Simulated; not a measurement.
# 1T-BiSI bilayer (AA) in a perpendicular field, part 3 of 3

Aim: how the 1T-BiSI bilayer (AA) screens a field along its normal, and what the field does to its bands. A positive field points along +c.

Plane-wave DFT, PBEsol-D3(BJ), built-in PAW (the session's first sound run).

So far, gap along the path (eV): step 3 (single point, field 0, start network) 1.64; step 4 (field 0.1 V/Å) 1.56; step 5 (field -0.1 V/Å) 1.72; step 6 (field 0.5 V/Å) 1.22; step 7 (field -0.3 V/Å) 1.81.

## (9) With spin-orbit coupling

This step: plane-wave DFT, PBE, fully relativistic PAW with spin-orbit coupling.

Heavy atoms split their bands by spin-orbit coupling, so this run uses fully relativistic files and two-component states.

File input.yaml:

```yaml
crystal:
  lattice:
    - [4.0590101373, 0.0, 0.0]
    - [-2.0295050686, 3.5152058931, 0.0]
    - [0.0, 0.0, 27.8263941135]
  atoms:
    - { symbol: I, position: [0.6666666667, 0.3333333333, 0.3234339298] }
    - { symbol: Bi, position: [0.0, 0.0, 0.4013997244] }
    - { symbol: S, position: [0.3333333333, 0.6666666667, 0.4506772613] }
    - { symbol: I, position: [0.6666666667, 0.3333333333, 0.5495009064] }
    - { symbol: Bi, position: [0.0, 0.0, 0.627362794] }
    - { symbol: S, position: [0.3333333333, 0.6666666667, 0.6765660702] }
kpoints:
  mp_grid: { grid: [12, 12, 1] }
  band_path:
    path: [[0, 0, 0], [0.5, 0, 0], [0.33333333, 0.33333333, 0], [0, 0, 0]]
    npoints: 16
hamiltonian:
  xc: pbe
  pseudopotentials: { kind: paw_fr }
magnetization:
  noncollinear: true
  spin_orbit: true
scf:
  occupations: { method: fermi_dirac, width: 0.02585 }
  convergence: { dr2_threshold: 1.0e-09 }
efield:
  axis: 3
  dipole_correction: true
  ramp_position: 0.97
  ramp_width: 0.06
  amplitude: 0
output:
  write_potential: true
  write_density: true
  volumetric_format: npy
```

The run is started by

```sh
dft run input.yaml --threads 4 --pin off --max-ram 6144MiB --backend cpu --events-out ev --progress --plain --runs-dir out
```

Numbers of over 12 decimals in the logs are rounded to 6 here.

Output:

```text
[...]
non-collinear run that drives no moment, with spin-orbit: no starting moment large enough to seed its density (crystal.atoms[].spin), no starting occupations that ask for one, no magnetisation constraint and no magnetic field, so the semilocal B_xc is pinned to zero
Crystal: 6 atoms, lattice volume = 397.034 Å³
Basis set: ecut = 420 eV, 7761 PW (Γ)
Bands: 92, of which v1, the nominal top of the filled ones, is band 76 counted from 1 (75 counted from 0)
Symmetry: 6 space group operations + 6 with time reversal
[...]
k-points: 19 of 144 (time reversal used)
Projection manifold: j_resolved (fully-relativistic pseudo-atomic orbitals)
[...]
SCF iter   1: F=—  HF=-41715.503305 eV  |F-HF|=—  |Δ(HF+E_count)|=         —  Δρ=2.11e-2  dr2=4.61e0  dr2_m=0.00e0 (ungated)  ethr=3.10e-3  |M|=0.00e0 ∫|m|=0.00e0 μB  |m|>n=0.0e0 m-floor=0.0e0 τ_xc=0.0e0  β_m=0.30  p=-0.000 e·Å  D=-1.82e-6 V/Å  ΔV_dip=0.00 eV  dr2_dipole=2.38e-1  V_vac-E_F(+/−)=5.46/5.46 eV  ⟨swp⟩=7.1  Hψ=8041  notcnv=0  defer=76
[...]
spin=Noncollinear: Resta preconditioning applied to the charge; magnetization (m_x, m_y, m_z) channels mix plain (no charge-response kernel on spin).
SCF iter   2: F=—  HF=-41714.632354 eV  |F-HF|=—  |Δ(HF+E_count)|=   8.71e-1  Δρ=1.01e-2  dr2=9.52e-1  dr2_m=0.00e0 (ungated)  ethr=3.10e-3  |M|=0.00e0 ∫|m|=0.00e0 μB  |m|>n=0.0e0 m-floor=0.0e0 τ_xc=0.0e0  β_m=0.34  p=-0.129 e·Å  D=-5.87e-2 V/Å  ΔV_dip=1.63 eV  dr2_dipole=1.81e-1  V_vac-E_F(+/−)=6.43/4.80 eV  ⟨swp⟩=3.0  Hψ=2492  notcnv=0  defer=176
[...]
SCF iter  13: F=-41714.467702 eV  HF=-41714.467702 eV  |F-HF|=2.76e-10  |Δ(HF+E_count)|=   1.49e-9  Δρ=1.87e-7  dr2=5.00e-10  dr2_m=0.00e0 (ungated)  ethr=1.32e-12  |M|=0.00e0 ∫|m|=0.00e0 μB  |m|>n=0.0e0 m-floor=0.0e0 τ_xc=0.0e0  p=-0.055 e·Å  D=-2.50e-2 V/Å  ΔV_dip=0.70 eV  dr2_dipole=1.27e-10  V_vac-E_F(+/−)=5.82/5.13 eV  ⟨swp⟩=17.2  Hψ=8347  notcnv=0
SCF 1 converged in 13 iterations: F = -41714.467702 eV  dr2 = 5.00e-10
[...]
SCF converged after 13 iterations
Magnetization: |M| = 0.0000 μB,  M = (+0.0000, +0.0000, +0.0000) μB
Absolute magnetization: 0.0000 μB (∫|m|)
  site 0: m = (+0.0000, +0.0000, +0.0000) μB, |m| = 0.0000 μB  (R = 1.32 Å)
  site 1: m = (+0.0000, +0.0000, +0.0000) μB, |m| = 0.0000 μB  (R = 1.12 Å)
  site 2: m = (+0.0000, +0.0000, +0.0000) μB, |m| = 0.0000 μB  (R = 1.12 Å)
  site 3: m = (+0.0000, +0.0000, +0.0000) μB, |m| = 0.0000 μB  (R = 1.32 Å)
  site 4: m = (+0.0000, +0.0000, +0.0000) μB, |m| = 0.0000 μB  (R = 1.12 Å)
  site 5: m = (+0.0000, +0.0000, +0.0000) μB, |m| = 0.0000 μB  (R = 1.12 Å)
Free energy (F): -41714.467702 eV
[...]
Internal energy: -41714.467702 eV  (E = F + TS)
E sigma→0 (E₀):  -41714.467702 eV
Fermi energy:    0.626726 eV
Dipole field:    D = -0.025015 V/Å  (p = -0.054886 e·Å, saw-weighted, corrected)
Work function:   Φ+ = 5.8231 eV   Φ− = 5.1270 eV
[...]
--- Band table (eV; the first three rows and the last of 19) ---
  k-point 0: bands = [... 72 lower, -0.0195, -0.0195, 0.0885, 0.0885, 1.0467, 1.0467, 1.4463, 1.4463, ... 12 higher]
  k-point 1: bands = [... 72 lower, -0.0347, -0.0188, 0.1045, 0.1325, 1.0595, 1.3339, 1.4594, 1.8193, ... 12 higher]
  k-point 2: bands = [... 72 lower, -0.1380, -0.0780, 0.1257, 0.1581, 1.3020, 1.6319, 1.7326, 2.1774, ... 12 higher]
  k-point 18: bands = [... 72 lower, -0.8554, -0.7024, -0.2711, -0.0813, 2.4482, 2.5673, 3.0931, 3.2532, ... 12 higher]
```

It took 82 s on 4 threads of Intel Xeon 6975P-C (Granite Rapids), shared host; peak memory 3.4 GiB; 5.4 min of CPU time.

This step gave:

| Quantity | Value |
| --- | --- |
| dipole along the normal | -0.05489 e·Å |
| gap along the path | 0.8117 eV |
| smallest direct gap along the path | 0.8760 eV |
| step between the vacuum levels | 0.6961 eV |
| ionisation energy, upper face | 6.279 eV |
| electron affinity, upper face | 5.467 eV |
| ionisation energy, lower face | 5.582 eV |
| gap, the smaller of path and mesh | 0.8117 eV |

Electronic bands along the path, in eV, zero at the Fermi level of the run, which the smearing sets inside the gap:

```csv
point,band 73,band 74,band 75,band 76,band 77,band 78,band 79,band 80
Γ,-0.65,-0.65,-0.54,-0.54,0.42,0.42,0.82,0.82
halfway,-1.06,-0.95,-0.66,-0.57,0.96,1.25,1.44,1.76
M,-1.34,-1.34,-0.99,-0.99,1.32,1.32,1.78,1.78
halfway,-1.09,-1.07,-0.95,-0.87,1.68,1.90,1.92,2.25
K,-1.48,-1.33,-0.90,-0.71,1.82,1.94,2.47,2.63
halfway,-0.87,-0.73,-0.65,-0.50,1.26,1.46,1.69,1.95
Γ,-0.65,-0.65,-0.54,-0.54,0.42,0.42,0.82,0.82
```

The gap is 0.81 eV, with the valence edge 6.28 eV and the conduction edge 5.47 eV under the upper vacuum level.

## (10) With spin-orbit coupling, field -0.2 V/Å

The same in a field along the normal.

Changes to input.yaml since step 9:

```diff
@@ -14,5 +14,3 @@
   mp_grid: { grid: [12, 12, 1] }
-  band_path:
-    path: [[0, 0, 0], [0.5, 0, 0], [0.33333333, 0.33333333, 0], [0, 0, 0]]
-    npoints: 16
+  band_path: { path: [[0, 0, 0], [0.12, 0, 0]], npoints: 24 }
 hamiltonian:
@@ -29,5 +27,5 @@
   dipole_correction: true
-  ramp_position: 0.97
-  ramp_width: 0.06
-  amplitude: 0
+  ramp_position: 0.9551
+  ramp_width: 0.0776
+  amplitude: -0.2
 output:
```

Output:

```text
[...]
Crystal: 6 atoms, lattice volume = 397.034 Å³
Basis set: ecut = 420 eV, 7761 PW (Γ)
Bands: 92, of which v1, the nominal top of the filled ones, is band 76 counted from 1 (75 counted from 0)
Symmetry: 6 space group operations + 6 with time reversal
[...]
k-points: 19 of 144 (time reversal used)
[...]
k-point 1: bands = [... 72 lower, -0.1037, -0.0788, 0.0950, 0.1394, 1.1014, 1.2811, 1.5194, 1.7574, ... 12 higher]
  k-point 2: bands = [... 72 lower, -0.1188, -0.0801, 0.0872, 0.1164, 1.3317, 1.5860, 1.7616, 2.1429, ... 12 higher]
  k-point 18: bands = [... 72 lower, -0.8616, -0.6818, -0.2898, -0.1011, 2.4661, 2.5711, 3.0583, 3.2381, ... 12 higher]
[key lines of the parts left out:]
SCF converged after 13 iterations
Magnetization: |M| = 0.0000 μB,  M = (+0.0000, +0.0000, +0.0000) μB
Free energy (F): -41714.496292 eV
Fermi energy:    0.634057 eV
Dipole field:    D = -0.105275 V/Å  (p = -0.230989 e·Å, saw-weighted, corrected)
```

It took 64 s on 4 threads; peak memory 3.4 GiB; 4.2 min of CPU time.

Numbers from this step:

```yaml
gap_on_the_k_mesh: 0.9620 eV
dipole_along_the_normal: -0.2310 e·Å
gap_along_the_path: 0.8926 eV
smallest_direct_gap_along_the_path: 0.9185 eV
gap_the_smaller_of_path_and_mesh: 0.8926 eV
```

The dipole is -0.231 e·Å, and the gap 0.893 eV.

## (11) Spin splitting near the zone centre

This step: plane-wave DFT, PBE, fully relativistic PAW with spin-orbit coupling; spin splitting near the zone centre.

Levels that meet at the zone centre are followed outwards; a split that grows in proportion to k gives the Rashba parameter as ΔE/2k.

Numbers from this step:

```
largest split over 2k that stays linear in k : 2.001 eV Å
```

Groups of levels that meet at the zone centre and whose split, tested at two k, grows in proportion to k or stays under 1 meV; groups that fail this test are left out. Spin splitting, by row:

```
level at the first point (eV from the Fermi level)  states  split at k = 0.027 1/A (eV)  split over 2k (eV Å)
                                            -2.257       2                         0.09                 1.678
                                            -1.313       2                       0.0283                0.5278
                                            0.4731       2                       0.1073                 2.001
                                            0.7499       2                       0.0964                 1.798
                                             2.181       2                       0.0622                  1.16
                                             2.436       2                       0.0535                0.9977
```

## (12) A changed input: basis.ecutrho_ratio = 8

This step: plane-wave DFT, PBEsol-D3(BJ), built-in PAW.

A run with a changed input: it repeats the earlier run at 0.1 V/Å with basis.ecutrho_ratio to 8.

input.yaml, the sections that differ from step 10:

```yaml
kpoints:
  mp_grid: { grid: [12, 12, 1] }
  band_path:
    path: [[0, 0, 0], [0.5, 0, 0], [0.33333333, 0.33333333, 0], [0, 0, 0]]
    npoints: 16
hamiltonian:
  xc: pbesol
  dispersion: d3bj
scf:
  occupations: { method: fermi_dirac, width: 0.02585 }
  convergence: { dr2_threshold: 1.0e-10 }
efield:
  axis: 3
  dipole_correction: true
  ramp_position: 0.9551
  ramp_width: 0.0776
  amplitude: 0.1
basis:
  ecutrho_ratio: 8
# crystal, output: as in step 10
# magnetization: removed
```

Output:

```text
[...]
Crystal: 6 atoms, lattice volume = 397.034 Å³
Basis set: ecut = 420 eV, 7761 PW (Γ)
Bands: 46, of which v1, the nominal top of the filled ones, is band 38 counted from 1 (37 counted from 0)
Symmetry: 6 space group operations
[...]
k-points: 19 of 144 (time reversal used)
[...]
SCF iter   1: F=—  HF=-41123.449433 eV  |F-HF|=—  |Δ(HF+E_count)|=         —  Δρ=2.07e-2  dr2=4.51e0  ethr=3.10e-3  p=0.094 e·Å  D=4.27e-2 V/Å  ΔV_dip=-1.19 eV  dr2_dipole=2.08e-1  V_vac-E_F(+/−)=5.82/4.51 eV  ⟨swp⟩=12.1  Hψ=4705  notcnv=0
[...]
SCF iter  15: F=-41122.369138 eV  HF=-41122.369138 eV  |F-HF|=0.00e0  |Δ(HF+E_count)|=  2.18e-11  Δρ=6.51e-8  dr2=6.36e-11  ethr=1.00e-12  p=0.025 e·Å  D=1.16e-2 V/Å  ΔV_dip=-0.32 eV  dr2_dipole=1.71e-11  V_vac-E_F(+/−)=6.24/4.07 eV  ⟨swp⟩=12.5  Hψ=3292  notcnv=0
SCF 1 converged in 15 iterations: F = -41122.369138 eV  dr2 = 6.36e-11
[...]
SCF converged after 15 iterations
Free energy (F): -41122.369138 eV
[...]
Internal energy: -41122.369138 eV  (E = F + TS)
E sigma→0 (E₀):  -41122.369138 eV
Fermi energy:    0.903217 eV
Dipole field:    D = 0.011612 V/Å  (p = 0.025479 e·Å, saw-weighted, corrected)
Work function:   not extracted (applied field tilts the vacuum); planar V_es + V_field profile in the machine report
[...]
--- Band table (eV; the first three rows and the last of 19) ---
  k-point 0: bands = [... 34 lower, -0.5636, -0.2692, -0.2692, -0.1938, 1.6510, 2.2318, 2.5508, 2.5508, ... 4 higher]
  k-point 1: bands = [... 34 lower, -0.6182, -0.2898, -0.2247, -0.0130, 1.8587, 2.2758, 2.6366, 2.6660, ... 4 higher]
  k-point 2: bands = [... 34 lower, -0.7175, -0.3597, -0.2677, 0.0721, 1.9700, 2.4553, 2.9396, 2.9431, ... 4 higher]
  k-point 18: bands = [... 34 lower, -1.0991, -1.0633, -0.9499, -0.2507, 3.0717, 3.1144, 3.7582, 3.8930, ... 4 higher]
```

Elapsed: 11 s, on 4 threads; peak memory 1.2 GiB.

Numbers from this step:

```yaml
gap_on_the_k_mesh: 1.577 eV
dipole_along_the_normal: 0.02548 e·Å
gap_along_the_path: 1.557 eV
smallest_direct_gap_along_the_path: 1.815 eV
gap_the_smaller_of_path_and_mesh: 1.557 eV
```

Electronic bands along the path, in eV, zero at the Fermi level of the run, which the smearing sets inside the gap:

```csv
point,band 35,band 36,band 37,band 38,band 39,band 40,band 41,band 42
Γ,-1.47,-1.17,-1.17,-1.10,0.75,1.33,1.65,1.65
halfway,-1.76,-1.52,-1.37,-0.98,1.13,1.76,2.32,2.45
M,-2.10,-2.03,-1.60,-1.41,1.17,1.81,2.46,2.59
halfway,-2.31,-2.01,-1.45,-1.27,1.89,2.11,2.53,2.65
K,-2.00,-1.97,-1.85,-1.15,2.17,2.21,2.85,2.99
halfway,-1.94,-1.65,-1.21,-0.87,1.63,1.99,2.12,2.39
Γ,-1.47,-1.17,-1.17,-1.10,0.75,1.33,1.65,1.65
```

| quantity | this run | earlier run | difference |
| --- | --- | --- | --- |
| dipole along the normal (e·Å) | 0.02548 | 0.02548 | -3.2e-6 |
| gap along the path (eV) | 1.557 | 1.557 | -1.7e-5 |
| smallest direct gap along the path (eV) | 1.815 | 1.815 | -2.0e-5 |
| gap on the k-mesh (eV) | 1.577 | 1.578 | -1.7e-5 |

Nothing in the table moves by 0.01 in its unit (for the dipole 0.5 % and 5e-5 e·Å).

## (13) The same run with other settings: basis.ecutwfc = "800 eV"

Another changed input: it repeats the earlier run at 0.1 V/Å with basis.ecutwfc to 800 eV.

Changes to input.yaml since step 12:

```diff
@@ -34,2 +34,2 @@
 basis:
-  ecutrho_ratio: 8
+  ecutwfc: "800 eV"
```

Output:

```text
[...]
Crystal: 6 atoms, lattice volume = 397.034 Å³
Basis set: ecut = 800 eV, 20481 PW (Γ)
Bands: 46, of which v1, the nominal top of the filled ones, is band 38 counted from 1 (37 counted from 0)
Symmetry: 6 space group operations
[...]
k-points: 19 of 144 (time reversal used)
[...]
SCF iter   1: F=—  HF=-41123.456019 eV  |F-HF|=—  |Δ(HF+E_count)|=         —  Δρ=2.07e-2  dr2=4.50e0  ethr=3.10e-3  p=0.094 e·Å  D=4.27e-2 V/Å  ΔV_dip=-1.19 eV  dr2_dipole=2.08e-1  V_vac-E_F(+/−)=5.82/4.51 eV  ⟨swp⟩=12.1  Hψ=4726  notcnv=0
[...]
SCF iter  15: F=-41122.375673 eV  HF=-41122.375673 eV  |F-HF|=7.28e-12  |Δ(HF+E_count)|=  2.91e-11  Δρ=5.34e-8  dr2=4.35e-11  ethr=1.00e-12  p=0.025 e·Å  D=1.16e-2 V/Å  ΔV_dip=-0.32 eV  dr2_dipole=2.37e-12  V_vac-E_F(+/−)=6.24/4.07 eV  ⟨swp⟩=13.5  Hψ=2817  notcnv=0
SCF 1 converged in 15 iterations: F = -41122.375673 eV  dr2 = 4.35e-11
[...]
SCF converged after 15 iterations
Free energy (F): -41122.375673 eV
[...]
Internal energy: -41122.375673 eV  (E = F + TS)
E sigma→0 (E₀):  -41122.375673 eV
Fermi energy:    0.903168 eV
Dipole field:    D = 0.011605 V/Å  (p = 0.025464 e·Å, saw-weighted, corrected)
Work function:   not extracted (applied field tilts the vacuum); planar V_es + V_field profile in the machine report
[...]
--- Band table (eV; the first three rows and the last of 19) ---
  k-point 0: bands = [... 34 lower, -0.5637, -0.2692, -0.2692, -0.1938, 1.6509, 2.2317, 2.5508, 2.5508, ... 4 higher]
  k-point 1: bands = [... 34 lower, -0.6183, -0.2898, -0.2247, -0.0130, 1.8586, 2.2757, 2.6365, 2.6659, ... 4 higher]
  k-point 2: bands = [... 34 lower, -0.7176, -0.3597, -0.2677, 0.0721, 1.9699, 2.4552, 2.9395, 2.9431, ... 4 higher]
  k-point 18: bands = [... 34 lower, -1.0991, -1.0633, -0.9499, -0.2507, 3.0716, 3.1143, 3.7582, 3.8929, ... 4 higher]
```

Run time: 28 s. Hardware: 4 threads; peak memory 2.1 GiB.

Numbers from this step:

| Quantity | Value |
| --- | --- |
| dipole along the normal | 0.02546 e·Å |

The electronic bands at the labelled points (eV, zero at the Fermi level of the run, which the smearing sets inside the gap):

(Unchanged from step 12.)

```
                               quantity  this run  earlier run  difference
          dipole along the normal (e·Å)   0.02546      0.02548     -1.9e-5
                gap along the path (eV)     1.557        1.557     -1.4e-4
smallest direct gap along the path (eV)     1.815        1.815     -1.4e-4
                 gap on the k-mesh (eV)     1.577        1.578     -1.4e-4
```

Nothing in the table moves by 0.01 in its unit (for the dipole 0.5 % and 5e-5 e·Å).

## (14) Results

| Item | Value |
| --- | --- |
| gap without field | 1.64 eV |
| ionisation energy, upper face | 6.43 eV |
| electron affinity, upper face | 4.79 eV |
| step between the vacuum levels | 0.783 eV |
| equivalent conductor thickness, atoms held | 11.1 Å |
| largest split over 2k that stays linear in k at -0.2 V/Å | 2.00 eV Å |

The induced dipole equals that of a perfect conductor 11.06 Å thick, while the outer atoms lie 9.83 Å apart; an out-of-plane ε follows only once a thickness t is chosen, by 1 − 1/ε = 11.06 Å / t. The two faces differ: the vacuum level above lies 0.78 eV higher than the one below. The gap goes from 1.64 eV to 1.22 eV at 0.5 V/Å. With the field reversed the gap is 1.81 eV at -0.3 V/Å. Semilocal functionals give gaps that are too small, and excitons are not included. The field series itself is without spin-orbit coupling. With this functional, D3(BJ) tends to leave the relaxed cell short of measured lattice constants, by some per cent.

[Logs are printed without paths, hosts, clocks, repeated set-up lines and the standing remarks that a program may print on its own settings, such as how far it seeks lower states.]

[Hosts, paths, dates, database ids (printed as entryN), source tags and the programs' standing remarks are cut or masked in the printed files.]

[Maps of the electrostatic potential energy from the program leave out the sawtooth potential of an applied field or a dipole correction, so their vacuum need not be flat; planar profiles and work functions include it.]
